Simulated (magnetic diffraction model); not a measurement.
## BaCeCu below its ordering temperature

Space group C2/m (no. 12), a = 11.8770 Å, b = 4.9410 Å, c = 8.2440 Å, β = 131.94°.

| site | atom | x | y | z |
| --- | --- | --- | --- | --- |
| 4i | Ce | 0.3226 | 1/2 | 0.8847 |
| 4i | Ba | 0.0462 | 1/2 | 0.3069 |
| 4i | Cu | 0.1577 | 0 | 0.7071 |

The compound is invented for this exercise: a known structure type with other elements, its cell scaled to their sizes and not relaxed.

Only Ce is taken to order (form factors of Ce3+); orders and moment sizes are assumed, and not adapted to the symmetry. Radiation: neutrons of λ = 4.2 Å, 1.5° to 100°; isotropic B of 0.64 Å² (Ce), 0.52 Å² (Ba) and 0.62 Å² (Cu). Simulated constant-wavelength pattern: nuclear and magnetic terms add, the magnetic one as |2.695 fm × Σ f S⊥ exp(2πi Q·r) exp(−B s²)|², summed over all Q at one angle with the factor 1/(sin²θ cos θ). For a modulated order the moment at position r is S exp(−2πi k·r) + c.c., with S = m/2 for a sine wave of amplitude m and S = m(u + iv)/2 for moments turning in a plane, u and v being orthogonal unit vectors in it; the phase factor of the sum at Q = H + k is then exp(2πi H·r). Free-ion form factors, Sears's scattering lengths of 1992, no absorption; a label names one of the reflections at its angle. The strongest nuclear line in the range is 100, and lines under 0.2 are left out.

Above the ordering temperature:

```csv
2θ (°),index,I
41.52,(2 0 -1),28.3
56.77,(2 0 0),2.6
58.28,(1 1 0),3.4
59.42,(1 1 -1),9.6
61.30,(2 0 -2),15.6
85.78,(1 1 1),43.6
86.46,(0 0 2),44.6
87.71,(3 1 -1),31.6
88.69,(1 1 -2),70.5
90.30,(4 0 -2),26.6
90.62,(3 1 -2),100.0
97.00,(2 0 1),0.6
99.91,(4 0 -1),17.4
```

Below it (cell unchanged):

| 2θ (°) | I |
| --- | --- |
| 9.82 | 159.8 |
| 29.77 | 9.9 |
| 41.52 | 28.3 |
| 50.05 | 2.5 |
| 50.69 | 3.6 |
| 53.75 | 2.9 |
| 55.56 | 3.9 |
| 56.15 | 16.6 |
| 56.77 | 2.6 |
| 58.28 | 3.4 |
| 59.42 | 9.6 |
| 61.30 | 15.6 |
| 62.83 | 2.8 |
| 64.45 | 11.7 |
| 64.88 | 1.6 |
| 70.13 | 1.8 |
| 76.67 | 0.7 |
| 79.15 | 7.8 |
| 84.86 | 2.7 |
| 85.78 | 43.6 |
| 85.91 | 5.7 |
| 86.46 | 44.6 |
| 87.37 | 0.7 |
| 87.71 | 31.6 |
| 88.69 | 70.5 |
| 90.17 | 2.5 |
| 90.30 | 26.6 |
| 90.62 | 100.0 |
| 91.18 | 5.1 |
| 91.65 | 2.5 |
| 92.11 | 2.5 |
| 94.96 | 1.7 |
| 95.55 | 0.7 |
| 96.48 | 0.4 |
| 97.00 | 0.6 |
| 99.91 | 5.4 |
(The table stops after 36 lines; 1 more lie at higher angle.)

**Question.** Find the propagation vector, then choose among these models:
A. a sine wave with moments along [100] (amplitudes given), 2 μB on Ce; signs + at (0.3226, 1/2, 0.8847), + at (0.6774, 1/2, 0.1153)
B. a sine wave with moments along [010] (amplitudes given), 2 μB on Ce; signs + at (0.3226, 1/2, 0.8847), + at (0.6774, 1/2, 0.1153)
C. moments turning in the plane of [001] and [100], 2 μB on Ce; signs + at (0.3226, 1/2, 0.8847), + at (0.6774, 1/2, 0.1153)
D. a sine wave with moments along [001] (amplitudes given), 2 μB on Ce; signs + at (0.3226, 1/2, 0.8847), + at (0.6774, 1/2, 0.1153)

The new lines index as (0 0 1/4) at 9.82°, (0 0 3/4) at 29.77°, (2 0 -1/4) at 50.05° and (0 0 5/4) at 50.69°, that is as H ± k with k = (0 0 1/4). Satellites come in pairs about each point of the reciprocal lattice.

Magnetic intensity, observed (below minus above) and for each model:

| 2θ (°) | index | observed | A | B | C | D |
| --- | --- | --- | --- | --- | --- | --- |
| 9.82 | (0 0 1/4) | 159.8 | 159.8 | 159.8 | 159.8 | 71.4 |
| 29.77 | (0 0 3/4) | 9.9 | 9.9 | 9.9 | 9.9 | 4.5 |
| 55.56 | (1 1 -1/4) | 3.9 | 1.8 | 0.4 | 3.9 | 2.1 |
| 56.15 | (1 1 -3/4) | 16.6 | 7.8 | 1.7 | 16.6 | 7.6 |
| 64.45 | (1 1 -5/4) | 11.7 | 6.4 | 2.6 | 11.7 | 4.6 |
| 79.15 | (1 1 -7/4) | 7.8 | 5.0 | 3.0 | 7.8 | 2.8 |
| 85.91 | (3 1 -5/4) | 5.7 | 1.6 | 2.5 | 5.7 | 3.2 |
| 99.91 | (1 1 -9/4) | 5.4 | 3.9 | 2.8 | 5.4 | 1.8 |

Model C matches.

The structure used: k = (0 0 1/4), moments turning in the plane of [001] and [100], 2 μB on Ce; signs + at (0.3226, 1/2, 0.8847), + at (0.6774, 1/2, 0.1153).

[Logs are printed without paths, hosts, clocks, repeated set-up lines and the standing remarks that a program may print on its own settings, such as how far it seeks lower states.]
